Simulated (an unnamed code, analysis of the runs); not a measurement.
# Scatterers in a linear Rh chain, part 5 of 5

Aim: how strongly do single defects scatter electrons in this chain?

unnamed code; DFT PBE, plane waves, PAW; relaxation of a chain's period (the session's first sound run).

So far, conductance of the junction (G₀): step 5 (transmission, 14 atoms, defect HH set into the chain) 0.845; step 7 (transmission, 12 atoms, defect one atom moved sideways, not relaxed) 3.18; step 9 (transmission, 12 atoms, defect abrupt collinear domain wall) 4.00.

### Step 10. Landauer integrals, 12 atoms (continued)

T(E) held rigid; rough near sharp steps of T(E). Conductance at 300 K against shift of the leads' level:

```csv
shift of the leads' level (eV),conductance at 300 K (G₀)
-1.65,3.00
-1.55,3.00
-1.45,3.00
-1.40,3.02
-1.30,3.65
-1.20,4.89
-1.10,5.00
-1.05,5.04
-0.95,5.60
-0.85,5.97
-0.75,6.00
-0.65,6.00
-0.60,6.00
-0.50,6.00
-0.40,6.00
-0.30,5.97
-0.20,5.47
-0.15,4.68
-0.05,4.02
0.05,4.00
0.15,4.00
0.20,4.00
0.30,4.00
0.40,4.00
0.50,4.00
0.60,4.00
0.65,4.00
0.75,4.00
0.85,3.99
0.95,3.95
1.05,3.55
1.10,3.16
1.20,2.91
1.30,2.03
1.40,1.05
1.45,1.01
1.55,1.00
1.65,1.000
```

T(E) held rigid; rough near sharp steps of T(E). The thermopower at 300 K by shift of the leads' level:

```csv
shift of the leads' level (eV),thermopower at 300 K (μV/K)
-1.65,0
-1.55,-0.0165
-1.45,-0.650
-1.40,-3.28
-1.30,-28.4
-1.20,-6.84
-1.10,-0.955
-1.05,-2.69
-0.95,-9.44
-0.85,-1.27
-0.75,-0.0834
-0.65,-0.00786
-0.60,-0.00197
-0.50,0.0112
-0.40,0.121
-0.30,1.62
-0.20,15.9
-0.15,21.8
-0.05,2.66
0.05,0.0960
0.15,0.00219
0.20,0.00224
0.30,0.00345
0.40,0.00576
0.50,0.01000
0.60,0.0188
0.65,0.0268
0.75,0.0631
0.85,0.250
0.95,2.26
1.05,15.3
1.10,12.7
1.20,7.70
1.30,53.4
1.40,18.9
1.45,4.17
1.55,0.129
1.65,0
```

The two levels move by half the bias each and T(E) is held rigid. The current from the zero-bias T(E) by bias:

```csv
bias (V),current from the zero-bias T(E) (μA)
0.000,0
0.100,31.0
0.200,62.3
0.300,94.7
0.400,130
0.500,168
0.600,206
0.700,245
0.800,283
0.900,322
1.000,361
1.100,400
1.200,438
1.300,477
1.400,516
1.500,554
1.600,593
1.700,632
1.800,670
1.900,708
2.000,744
```

The thermopower is 0.532 μV/K. The Lorenz ratio is 1.01, where the Wiedemann-Franz law gives 1. Moving the level by up to 0.1 eV either way gives 0.015 to 11 μV/K.

### Step 11. A varied input

This step: DFT PBE, plane waves, PAW; transmission of a junction in a chain; changed: output.transmission.kpoints = [[0, 0]], output.transmission.kmesh = [4, 4], scf.max_iter = 50 (unnamed code).

System of this step: linear Rh chain, HH set into the chain. The cell holds 14 atoms: 12 Rh and 2 H. Cell: a = 7.500 Å, b = 7.500 Å, c = 28.425 Å, α = 90.0°, β = 90.0°, γ = 90.0°. Regions: held atoms, 7 atoms (7 Rh); free atoms, 7 atoms (5 Rh and 2 H). Vacuum lies along a and b. The structure's axis is c.

The input of the transmission run (HH set into the chain) is made doubtful on purpose. The ELF is not written this time.

Input file input.yaml:

```yaml
crystal:
  lattice:
    - [7.5, 0.0, 0.0]
    - [0.0, 7.5, 0.0]
    - [0.0, 0.0, 28.4252922343]
  atoms:
    - { symbol: Rh, position: [0.5, 0.5, 0.0], spin: 0.27 }
    - { symbol: Rh, position: [0.5, 0.5, 0.078948154], spin: 0.27 }
    - { symbol: Rh, position: [0.5, 0.5, 0.157896308], spin: 0.27 }
    - { symbol: Rh, position: [0.5, 0.5, 0.236844462], spin: 0.27 }
    - { symbol: Rh, position: [0.5, 0.5, 0.3137254675], spin: 0.07 }
    - { symbol: Rh, position: [0.5, 0.5, 0.3885060217], spin: 0.13 }
    - { symbol: Rh, position: [0.5, 0.5, 0.4649437542], spin: 0.16 }
    - { symbol: Rh, position: [0.5, 0.5, 0.6125074862], spin: 0.1 }
    - { symbol: Rh, position: [0.5, 0.5, 0.6885569117], spin: 0.08 }
    - { symbol: Rh, position: [0.5, 0.5, 0.763155538], spin: 0.27 }
    - { symbol: Rh, position: [0.5, 0.5, 0.842103692], spin: 0.27 }
    - { symbol: Rh, position: [0.5, 0.5, 0.921051846], spin: 0.27 }
    - { symbol: H, position: [0.5, 0.5, 0.5241789133] }
    - { symbol: H, position: [0.5, 0.5, 0.5530220733] }
magnetization:
  spin_polarized: true
kpoints:
  mp_grid: { grid: [1, 1, 5] }
scf:
  occupations: { method: fermi_dirac, width: 0.05 }
  max_iter: 50
hamiltonian:
  xc: pbe
output:
  transmission:
    e_range: [-2, 2]
    de: 0.035
    kmesh: [4, 4]
    reduced_basis: true
    leads: [[11, 0]]
    kpoints: [[0, 0]]
  dos: { projected: true, e_range: [-4, 3] }
  write_potential: true
  write_density: true
  volumetric_format: npy
```

On the command line:

```bash
$ dft run input.yaml --threads 4 --pin off --max-ram 8192MiB --backend cpu --events-out ev --progress --plain --runs-dir out
```

The log of the run:

```text
Error: inconsistent input (output.transmission.kmesh, output.transmission.kpoints): both name the wavevectors across the current: give one
```

Elapsed: 0.05 s, on 4 threads of Intel Xeon Platinum 8375C at 2.90GHz (Ice Lake), shared host; peak memory 0.098 GiB.

The program refused the input before any cycle.

The program's message: “Error: inconsistent input (output.transmission.kmesh, output.transmission.kpoints): both name the wavevectors across the current: give one”

The change that led to it: output.transmission.kpoints = [[0, 0]] and output.transmission.kmesh = [4, 4].

### Step 12. Outcome

```yaml
conductance_of_the_perfect_wire: 4.74 G₀
conductance_hh_set_into_the_chain: 0.845 G₀
thermopower_hh_set_into_the_chain: -1.35 μV/K
conductance_one_atom_moved_sideways_not_relaxed: 3.18 G₀
thermopower_one_atom_moved_sideways_not_relaxed: 6.10 μV/K
conductance_abrupt_collinear_domain_wall: 4.00 G₀
thermopower_abrupt_collinear_domain_wall: 0.532 μV/K
```

**Reading.** The lowest conductance comes with HH set into the chain (0.845 G₀) and the highest with abrupt collinear domain wall (4.00 G₀). With HH set into the chain, 20 % of the conductance of that run's own lead (4.21 G₀) is left, but 18 % of the perfect wire's own run (4.74 G₀): the two leads differ, so the share is not well defined. With one atom moved sideways, not relaxed, 71 % of the conductance of that run's own lead (4.47 G₀) is left. A plain interpolation of the computed T(E) gives 3.25 G₀ for that run; the program's 3.18 G₀ comes from its own average, which also places band edges between the computed energies. With abrupt collinear domain wall, 85 % of the conductance of that run's own lead (4.73 G₀) is left. Transport is coherent and elastic here: the atoms are frozen, so scattering by vibrations plays no part. The free region is short: held atoms still bear up to 0.8 eV/Å after a relaxation, and in that cell it isn't centred on the defect. No search over magnetic orders was made; another may lie lower. In 2 runs the program finds the step of the lead's Hamiltonian too large, so longer leads may change the transmission. For the perfect chain only parallel moments were started; its antiparallel and spiral orders were not tested. Conductances of a perfect chain off the multiples of half a G0 come from band edges within the thermal window; the square box also splits pairs of bands that an isolated chain keeps degenerate, which moves such edges. The lead's cell of one atom keeps the chain straight and evenly spaced; a zigzag or dimerised form may lie lower.

[Logs are printed without paths, hosts, clocks, repeated set-up lines and the standing remarks that a program may print on its own settings, such as how far it seeks lower states.]

[Hosts, paths, dates, database ids (printed as entryN), source tags and the programs' standing remarks are cut or masked in the printed files.]
